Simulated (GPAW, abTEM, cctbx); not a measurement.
# ScCu: the scripts behind a bonding study

Short scripts, each with its output. The structure was built from the caesium chloride structure type, with a starting volume within about 10 % of a database entry's, and then relaxed; it need not be the stable form.

**1. Build the all-electron density and subtract free atoms**

```text
cell
1.0
     3.262168860    0.000000000    0.000000000
     0.000000000    3.262168860    0.000000000
     0.000000000    0.000000000    3.262168860
Cu Sc
1 1
Direct
0.500000000 0.500000000 0.500000000
0.000000000 0.000000000 0.000000000
```

```python
import numpy as np
from ase.io import read
from ase.units import Bohr
from gpaw import GPAW, PW, FermiDirac
from gpaw.calculator import GPAW as OldGPAW
from gpaw.mpi import serial_comm, world
from scipy.special import erfc
from scipy.spatial import cKDTree

atoms = read("cell.vasp")
atoms.calc = GPAW(mode=PW(450), xc="PBE", kpts={"size": (7, 7, 7), "gamma": True},
                 occupations=FermiDirac(0.1), maxiter=120, symmetry={"tolerance": 1e-5}, txt="scf.txt")
atoms.get_potential_energy()
rho = atoms.calc.get_all_electron_density(gridrefinement=2)
moments = atoms.get_magnetic_moments() if atoms.calc.get_number_of_spins() == 2 else np.zeros(len(atoms))
total = atoms.get_magnetic_moment() if moments.any() else 0.0
if world.rank == 0:
    free = OldGPAW(mode=PW(450), xc="PBE", txt=None, communicator=serial_comm)
    neutral = atoms.copy()
    neutral.set_initial_magnetic_moments(None)
    free.initialize(neutral)
    free.set_positions(neutral)
    drho = rho - free.get_all_electron_density(gridrefinement=2)
    # GPAW starts from confined atoms: exchange their smooth part for that of the datasets' free atoms
    h = np.stack(np.meshgrid(*[np.fft.fftfreq(n, 1 / n) for n in drho.shape], indexing="ij"), -1)
    gabs = np.linalg.norm(h @ atoms.cell.reciprocal(), axis=-1)
    tails = np.fft.fftn(free.get_pseudo_density(gridrefinement=2))
    g, form, v0 = np.linspace(0, gabs.max(), 1500), {}, 0
    for e in set(atoms.symbols):
        idx = atoms.symbols.search(e)
        d = free.setups[idx[0]].data
        r, w = d.rgd.r_g * Bohr, d.rgd.r_g**2 * d.rgd.dr_g
        j0 = np.sinc(2 * g[:, None] * r)
        smooth = sum(f * p**2 for f, p in zip(d.f_j, d.phit_jg)) + np.sqrt(4 * np.pi) * d.nct_g
        full = sum(f * p**2 for f, p in zip(d.f_j, d.phi_jg)) + np.sqrt(4 * np.pi) * d.nc_g
        phase = sum(np.exp(-2j * np.pi * h @ s) for s in atoms.get_scaled_positions()[idx])
        tails -= np.interp(gabs, g, j0 @ (smooth * w)) * phase * drho.size / atoms.get_volume()
        form[e] = j0 @ (full * w)
        v0 += 2 * np.pi / 3 * 14.3996 * (full * w * r**2).sum() * len(idx)  # V A^3
    tails *= 0.5 * erfc((gabs - 1.8) / 0.25)  # the tails differ at long wavelengths alone
    drho += np.fft.ifftn(tails).real  # crystal minus superposed spherical free atoms
    np.save("drho.npy", drho)
    dv = atoms.get_volume() / drho.size
    print("grid", drho.shape, " electrons %.3f" % (rho.sum() * dv), " moved by bonding %.3f e" % (abs(drho).sum() * dv / 2))
    pts = np.indices(drho.shape).reshape(3, -1).T / drho.shape @ atoms.cell
    shifts = (np.indices((3, 3, 3)).reshape(3, -1).T - 1) @ atoms.cell
    images = (atoms.positions[None] + shifts[:, None]).reshape(-1, 3)
    dist, idx = cKDTree(images).query(pts, k=4)
    out = drho.ravel()[dist[:, 0] > 0.5]
    print("deformation density beyond 0.5 A of the nuclei: max %.3f, min %.3f e/A^3" % (out.max(), out.min()))
    tie = dist < dist[:, :1] + 1e-4
    q = -np.bincount((idx % len(atoms))[tie], (drho.ravel()[:, None] / tie.sum(1, keepdims=True) * tie)[tie], len(atoms)) * dv
    print("atom        x       y       z   Voronoi charge  moment")
    for a, s, c, m in zip(atoms, atoms.get_scaled_positions(), q, moments):
        print("%-2s%-3d %7.4f %7.4f %7.4f %10.3f %10.2f" % (a.symbol, a.index + 1, *s, c, m))
    np.savez("free.npz", g=g, **form)
    print("mean inner potential of superposed free atoms %.3f V" % (v0 / atoms.get_volume()))
    print("total magnetic moment %.3f muB" % total)
```

```console
$ OMP_NUM_THREADS=1 mpirun -n 4 gpaw python run.py > gpaw.log
```

```text
grid (32, 32, 32)  electrons 50.000  moved by bonding 0.457 e
deformation density beyond 0.5 A of the nuclei: max 0.053, min -0.157 e/A^3
atom        x       y       z   Voronoi charge  moment
Cu1    0.5000  0.5000  0.5000     -0.090       0.00
Sc2    0.0000  0.0000  0.0000      0.090       0.00
mean inner potential of superposed free atoms 19.850 V
total magnetic moment 0.000 muB
```

Time: 4.8 s on 4 cores of Arm Neoverse V2 (shared host), peak memory 0.6 GiB.

**2. Fourier-transform the difference**

```python
from cctbx import adptbx, crystal, miller, xray
from cctbx.eltbx import tiny_pse
import numpy as np

cs = crystal.symmetry(unit_cell=(3.2622, 3.2622, 3.2622, 90, 90, 90), space_group_symbol='Hall: -P 4 2 3')  # Pm-3m
atoms = [  # label, site, U (iso, or U11 U22 U33 U12 U13 U23 in A^2), occupancy
    ("Cu1", (0.5, 0.5, 0.5), 0.0000, 1),
    ("Sc1", (0, 0, 0), 0.0000, 1),
]
xs = xray.structure(crystal_symmetry=cs)
for label, site, u, occ in atoms:
    u = adptbx.u_cif_as_u_star(cs.unit_cell(), u) if isinstance(u, tuple) else u
    xs.add_scatterer(xray.scatterer(label, site=site, u=u, occupancy=occ))
xs.scattering_type_registry(table="wk1995")
drho = np.load("drho.npy")
T = np.array([[1, 0, 0], [0, 1, 0], [0, 0, 1]])  # conventional axes in terms of the primitive ones
dF = np.fft.ifftn(drho) * 34.71517  # electrons a conventional cell, indexed by primitive hkl
ms = miller.build_set(cs, anomalous_flag=False, d_min=0.9).sort("resolution")
iam = ms.structure_factors_from_scatterers(xs, algorithm="direct").f_calc()
p1 = xs.expand_to_p1()
z = np.array([tiny_pse.table(sc.scattering_type).atomic_number() for sc in p1.scatterers()])
x = np.array(p1.sites_frac())
free = np.load("free.npz")
print("static structure factors of the conventional cell: F in electrons, V (Mott-Bethe) in volts")
print("   h  k  l      d  |F| table  |F| free   |F| DFT   change   |V| free  |V| DFT  change %")
for h, d, table in list(zip(ms.indices(), ms.d_spacings().data(), iam.data()))[:16]:
    df = dF[tuple(np.rint(np.linalg.solve(T, h)).astype(int))]
    phase = np.exp(2j * np.pi * x @ h)
    f = sum(np.interp(1 / d, free["g"], free[sc.scattering_type]) * p for sc, p in zip(p1.scatterers(), phase))
    fz = (z * phase).sum()
    c = 14.3996 * d * d / (np.pi * cs.unit_cell().volume())
    v0, v1 = abs(fz - f) * c, abs(fz - f - df) * c
    print("%4d%3d%3d %7.4f %9.3f %9.3f %9.3f %8.3f %9.3f %8.3f %8s" % (h + (d, abs(table), abs(f), abs(f + df), abs(f + df) - abs(f), v0, v1, "%.1f" % (100 * (v1 / v0 - 1)) if v0 > 0.02 else "-")))
```

```console
$ python run.py
```

```text
static structure factors of the conventional cell: F in electrons, V (Mott-Bethe) in volts
   h  k  l      d  |F| table  |F| free   |F| DFT   change   |V| free  |V| DFT  change %
   0  1  0  3.2622     8.701     8.619     8.576   -0.043     0.870    0.809     -7.0
   0  1  1  2.3067    37.576    37.388    37.110   -0.277     8.860    9.055      2.2
   1  1  1  1.8834     7.814     7.666     7.427   -0.239     0.157    0.269     71.5
   0  2  0  1.6311    31.903    31.773    31.594   -0.179     6.402    6.465      1.0
   0  2  1  1.4589     6.967     6.862     6.769   -0.092     0.320    0.346      8.1
   1  2  1  1.3318    27.992    27.944    27.905   -0.039     5.165    5.174      0.2
   0  2  2  1.1534    25.136    25.137    25.115   -0.022     4.367    4.370      0.1
   1  2  2  1.0874     5.534     5.501     5.481   -0.020     0.390    0.393      0.8
   0  3  0  1.0874     5.534     5.501     5.520    0.019     0.390    0.387     -0.7
   0  3  1  1.0316    22.978    23.000    22.957   -0.043     3.794    3.800      0.2
   1  3  1  0.9836     4.924     4.912     4.924    0.012     0.394    0.393     -0.4
   2  2  2  0.9417    21.299    21.326    21.324   -0.002     3.357    3.358      0.0
   0  3  2  0.9048     4.380     4.388     4.399    0.011     0.390    0.389     -0.3
```

Time: 0.25 s on 1 core of Arm Neoverse V2 (shared host), peak memory 0.08 GiB.

**3. Rock the beam across one reflection**

```python
import abtem
import numpy as np
from ase.build import make_supercell
from ase.io import read

abtem.config.set({"dask.lazy": False, "fft": "fftw", "diagnostics.progress_bar": False})
M = [[0, -1, 0], [1, 0, 0], [0, 0, 1]]  # rows: x, y and beam direction in the primitive cell's axes
unit = make_supercell(read("cell.vasp"), M)
unit.set_cell(list(unit.cell.lengths()) + [90, 90, 90], scale_atoms=True)
unit.positions[:, 2] += 0.8155  # keeps atomic planes off the slice boundaries
unit.wrap()
slab = unit * (1, 1, 216)
print(slab.get_chemical_formula(), "| box %.2f x %.2f x %.2f A" % tuple(slab.cell.lengths()))

# change of the potential by bonding, from the DFT deformation density (Poisson's equation term by term)
drho = np.load("drho.npy")
prim = read("cell.vasp")
h = np.stack(np.meshgrid(*[np.fft.fftfreq(n, 1 / n) for n in drho.shape], indexing="ij"), -1).reshape(-1, 3).astype(int)
g2 = ((h @ prim.cell.reciprocal()) ** 2).sum(1)
keep = (g2 > 0) & (g2 < 2.5**2)
shape = (73, 73, 20)
vg = np.zeros(shape, complex)
hm = h[keep] @ np.array(M).T
move = np.exp(-2j * np.pi * hm[:, 2] * (0.8155 / unit.cell[2, 2] - 0.5 / shape[2]))  # the same shift, sampled at mid-points
vg[tuple(hm.T % np.array(shape)[:, None])] = -14.3996 / np.pi * (np.fft.fftn(drho).ravel() / drho.size)[keep] / g2[keep] * move
dV = np.fft.ifftn(vg).real * vg.size
dV = dV.reshape(73, 73, 2, 10).mean(3) * unit.cell[2, 2] / 2  # V A, projected in each slice
dV = np.tile(dV.transpose(2, 0, 1), (216, 1, 1))


def build(atoms):
    p = abtem.Potential(atoms, gpts=(73, 73), slice_thickness=[slab.cell[2, 2] / 432] * 432,
                        parametrization="lobato", projection="infinite", exit_planes=108).build()
    p.array[:] += BONDING * dV
    return p


def potentials():
    yield build(slab)  # atoms at rest


for label, BONDING in (("IAM", 0.0), ("DFT", 1.0)):
    print("=====", label)
    potential = build(slab)
    print("grid", potential.gpts, "slices", potential.num_slices)
    thickness = potential.exit_thicknesses
    h = np.array(M) @ np.linalg.solve(np.array([[1, 0, 0], [0, 1, 0], [0, 0, 1]]), [1, 0, 0])
    ix, iy = round(h[0]) * 1, round(h[1]) * 1
    gxy = h[:2] / unit.cell.lengths()[:2]
    along = gxy / np.hypot(*gxy)
    across = np.array([-along[1], along[0]])
    bragg = 500 * abtem.PlaneWave(energy=200000).wavelength * np.hypot(*gxy)
    print("Bragg angle %.3f mrad; beam tilted 55 mrad off the zone axis across the row" % bragg)
    print("dark-field intensity of 1 0 0 against tilt along the row, in Bragg angles")
    print("  t (A)" + "".join("%8.2f" % s for s in [0.2, 0.4, 0.6, 0.8, 1.0, 1.2, 1.4, 1.6, 1.8, 2.0, 2.2, 2.4, 2.6]))
    rows = []
    row = [(n * ix, n * iy) for n in range(-8, 9)]
    for s in [0.2, 0.4, 0.6, 0.8, 1.0, 1.2, 1.4, 1.6, 1.8, 2.0, 2.2, 2.4, 2.6]:
        tilt = -s * bragg * along + 55 * across
        dp = abtem.PlaneWave(energy=200000, tilt=tuple(tilt)).multislice(potential).diffraction_patterns(max_angle="valid").array
        rows.append(dp[:, dp.shape[1] // 2 + ix, dp.shape[2] // 2 + iy])
        if s == 1.0:
            cx, cy = dp.shape[1] // 2, dp.shape[2] // 2
            share = sum(dp[:, cx + i, cy + j] for i, j in row if abs(i) < cx and abs(j) < cy) / dp.sum(axis=(1, 2))
            total = dp.sum(axis=(1, 2))
    for t, a in list(zip(thickness, np.array(rows).T))[1:]:
        print("%7.1f" % t + "".join("%8.4f" % v for v in a))
    print("at the Bragg tilt, share in the row:", share[1:].round(3).tolist(), "total:", total[1:].round(3).tolist())
```

```console
$ python run.py
```

```text
Cu216Sc216 | box 3.26 x 3.26 x 704.63 A
===== IAM
grid (73, 73) slices 432
Bragg angle 3.844 mrad; beam tilted 55 mrad off the zone axis across the row
dark-field intensity of 1 0 0 against tilt along the row, in Bragg angles
  t (A)    0.20    0.40    0.60    0.80    1.00    1.20    1.40    1.60    1.80    2.00    2.20    2.40    2.60
  176.2  0.0177  0.0209  0.0237  0.0257  0.0263  0.0255  0.0236  0.0211  0.0181  0.0146  0.0110  0.0077  0.0052
  352.3  0.0473  0.0457  0.0534  0.0714  0.0809  0.0737  0.0546  0.0457  0.0489  0.0420  0.0229  0.0147  0.0158
  528.5  0.0627  0.0781  0.0831  0.1258  0.1731  0.1363  0.0860  0.0783  0.0636  0.0496  0.0423  0.0351  0.0137
  704.6  0.0570  0.1453  0.0854  0.1407  0.2768  0.1424  0.0892  0.1439  0.0567  0.0410  0.0606  0.0405  0.0199
at the Bragg tilt, share in the row: [0.7870000004768372, 0.6449999809265137, 0.7580000162124634, 0.8659999966621399] total: [0.996999979019165, 0.9950000047683716, 0.9929999709129333, 0.9919999837875366]
===== DFT
grid (73, 73) slices 432
Bragg angle 3.844 mrad; beam tilted 55 mrad off the zone axis across the row
dark-field intensity of 1 0 0 against tilt along the row, in Bragg angles
  t (A)    0.20    0.40    0.60    0.80    1.00    1.20    1.40    1.60    1.80    2.00    2.20    2.40    2.60
  176.2  0.0158  0.0188  0.0212  0.0230  0.0236  0.0229  0.0212  0.0190  0.0163  0.0131  0.0098  0.0068  0.0046
  352.3  0.0426  0.0402  0.0470  0.0638  0.0727  0.0660  0.0482  0.0402  0.0441  0.0385  0.0207  0.0131  0.0146
  528.5  0.0565  0.0689  0.0741  0.1144  0.1582  0.1246  0.0768  0.0690  0.0575  0.0469  0.0380  0.0315  0.0122
  704.6  0.0506  0.1309  0.0769  0.1287  0.2508  0.1305  0.0805  0.1295  0.0505  0.0409  0.0538  0.0360  0.0182
at the Bragg tilt, share in the row: [0.7850000262260437, 0.6399999856948853, 0.7540000081062317, 0.8690000176429749] total: [0.996999979019165, 0.9950000047683716, 0.9929999709129333, 0.9909999966621399]
```

Time: 16 s.

**4. Image through focus**

```python
import abtem
import numpy as np
from ase.build import make_supercell
from ase.io import read

abtem.config.set({"dask.lazy": False, "fft": "fftw", "diagnostics.progress_bar": False})
M = [[0, -1, 0], [1, 0, 0], [0, 0, 1]]  # rows: x, y and beam direction in the primitive cell's axes
unit = make_supercell(read("cell.vasp"), M)
unit.set_cell(list(unit.cell.lengths()) + [90, 90, 90], scale_atoms=True)
unit.positions[:, 2] += 0.8155  # keeps atomic planes off the slice boundaries
unit.wrap()
slab = unit * (3, 3, 12)
print(slab.get_chemical_formula(), "| box %.2f x %.2f x %.2f A" % tuple(slab.cell.lengths()))

# change of the potential by bonding, from the DFT deformation density (Poisson's equation term by term)
drho = np.load("drho.npy")
prim = read("cell.vasp")
h = np.stack(np.meshgrid(*[np.fft.fftfreq(n, 1 / n) for n in drho.shape], indexing="ij"), -1).reshape(-1, 3).astype(int)
g2 = ((h @ prim.cell.reciprocal()) ** 2).sum(1)
keep = (g2 > 0) & (g2 < 2.5**2)
shape = (41, 41, 20)
vg = np.zeros(shape, complex)
hm = h[keep] @ np.array(M).T
move = np.exp(-2j * np.pi * hm[:, 2] * (0.8155 / unit.cell[2, 2] - 0.5 / shape[2]))  # the same shift, sampled at mid-points
vg[tuple(hm.T % np.array(shape)[:, None])] = -14.3996 / np.pi * (np.fft.fftn(drho).ravel() / drho.size)[keep] / g2[keep] * move
dV = np.fft.ifftn(vg).real * vg.size
dV = dV.reshape(41, 41, 2, 10).mean(3) * unit.cell[2, 2] / 2  # V A, projected in each slice
dV = np.tile(dV.transpose(2, 0, 1), (12, 3, 3))


def build(atoms):
    p = abtem.Potential(atoms, gpts=(123, 123), slice_thickness=[slab.cell[2, 2] / 24] * 24,
                        parametrization="lobato", projection="infinite", exit_planes=8).build()
    p.array[:] += BONDING * dV
    return p


sigmas = {'Cu': 0.065, 'Sc': 0.069}  # r.m.s. displacement along each axis, A
u = np.array([sigmas[s] for s in slab.symbols])[:, None]
rng = np.random.default_rng(971)


def potentials():
    for _ in range(2):  # frozen phonons, one configuration at a time
        atoms = slab.copy()
        atoms.positions += u * rng.standard_normal((len(atoms), 3))
        atoms.wrap()
        yield build(atoms)


for label, BONDING in (("IAM", 0.0), ("DFT", 1.0)):
    print("=====", label)
    rng = np.random.default_rng(971)  # the same displacements for both
    potential = build(slab)
    print("grid", potential.gpts, "slices", potential.num_slices)
    thickness = potential.exit_thicknesses
    columns = [  # name, x, y (A)
        ("Cu", 1.631, 1.631),
        ("Sc", 0.000, 0.000),
        ("void", 0.000, 1.631),
    ]
    waves = [abtem.PlaneWave(energy=200000).multislice(p) for p in potentials()]
    stack = []
    for defocus in [-160.0, -120.0, -80.0, -40.0, 40.0]:
        ctf = abtem.CTF(energy=200000, Cs=-150000, defocus=defocus, focal_spread=40, semiangle_cutoff=35)
        ims = [w.apply_ctf(ctf).intensity() for w in waves]
        im = sum(ims[1:], ims[0]) / len(ims)
        a = im.array.reshape(len(thickness), 3, -1, 3, im.array.shape[-1] // 3).mean(axis=(1, 3))
        a = a / im.array[0].mean()
        stack.append(a)
        print("defocus %.0f A: intensity at the columns, vacuum = 1" % defocus)
        print("  t (A)     min     max" + "".join("%10s" % c[0][:9] for c in columns))
        for t, b in list(zip(thickness, a))[1:]:
            at = [b[round(x / im.sampling[0]) % b.shape[0], round(y / im.sampling[1]) % b.shape[1]] for _, x, y in columns]
            print("%7.1f %7.3f %7.3f" % (t, b.min(), b.max()) + "".join("%10.3f" % v for v in at))
    print("Scherzer defocus %.0f A, point resolution %.2f A" % (ctf.scherzer_defocus, ctf.point_resolution))
    np.save(label + "_hrtem.npy", np.array(stack))
```

```console
$ python run.py
```

```text
Cu108Sc108 | box 9.79 x 9.79 x 39.15 A
===== IAM
grid (123, 123) slices 24
defocus -160 A: intensity at the columns, vacuum = 1
  t (A)     min     max        Cu        Sc      void
   13.0   0.350   1.526     1.295     1.526     0.352
   26.1   0.032   2.203     1.673     2.203     0.032
   39.1   0.066   2.769     1.971     2.769     0.173
defocus -120 A: intensity at the columns, vacuum = 1
  t (A)     min     max        Cu        Sc      void
   13.0   0.566   1.657     1.497     1.657     0.567
   26.1   0.364   2.336     1.932     2.336     0.522
   39.1   0.148   2.839     2.138     2.839     0.882
defocus -80 A: intensity at the columns, vacuum = 1
  t (A)     min     max        Cu        Sc      void
   13.0   0.685   1.979     1.872     1.979     0.894
   26.1   0.396   2.920     2.535     2.920     0.970
   39.1   0.241   3.529     2.702     3.529     1.203
defocus -40 A: intensity at the columns, vacuum = 1
  t (A)     min     max        Cu        Sc      void
   13.0   0.829   1.507     1.332     1.507     0.978
   26.1   0.719   2.012     1.533     2.012     0.976
   39.1   0.459   2.370     1.556     2.370     0.998
defocus 40 A: intensity at the columns, vacuum = 1
  t (A)     min     max        Cu        Sc      void
   13.0   0.390   1.335     0.392     0.405     1.267
   26.1   0.034   1.687     0.035     0.062     1.685
   39.1   0.002   2.080     0.137     0.075     2.078
Scherzer defocus -75 A, point resolution 0.79 A
===== DFT
grid (123, 123) slices 24
defocus -160 A: intensity at the columns, vacuum = 1
  t (A)     min     max        Cu        Sc      void
   13.0   0.342   1.536     1.306     1.536     0.344
   26.1   0.029   2.227     1.694     2.227     0.029
   39.1   0.067   2.794     1.995     2.794     0.181
defocus -120 A: intensity at the columns, vacuum = 1
  t (A)     min     max        Cu        Sc      void
   13.0   0.559   1.670     1.515     1.670     0.560
   26.1   0.357   2.359     1.961     2.359     0.520
   39.1   0.139   2.854     2.161     2.854     0.889
defocus -80 A: intensity at the columns, vacuum = 1
  t (A)     min     max        Cu        Sc      void
   13.0   0.682   1.993     1.895     1.993     0.888
   26.1   0.392   2.946     2.569     2.946     0.962
   39.1   0.244   3.552     2.718     3.552     1.193
defocus -40 A: intensity at the columns, vacuum = 1
  t (A)     min     max        Cu        Sc      void
   13.0   0.828   1.513     1.342     1.513     0.974
   26.1   0.718   2.019     1.540     2.019     0.967
   39.1   0.454   2.368     1.540     2.368     0.982
defocus 40 A: intensity at the columns, vacuum = 1
  t (A)     min     max        Cu        Sc      void
   13.0   0.380   1.337     0.383     0.400     1.277
   26.1   0.029   1.710     0.030     0.060     1.707
   39.1   0.002   2.110     0.145     0.080     2.108
Scherzer defocus -75 A, point resolution 0.79 A
```

Time: 4 s.

[Outputs are excerpts: Python notices, other lines and further rows are left out; steps that failed or that the build refused (PBEsol, TPSS) are not shown.]

[Logs are printed without paths, hosts, clocks, repeated set-up lines and the standing remarks that a program may print on its own settings, such as how far it seeks lower states.]
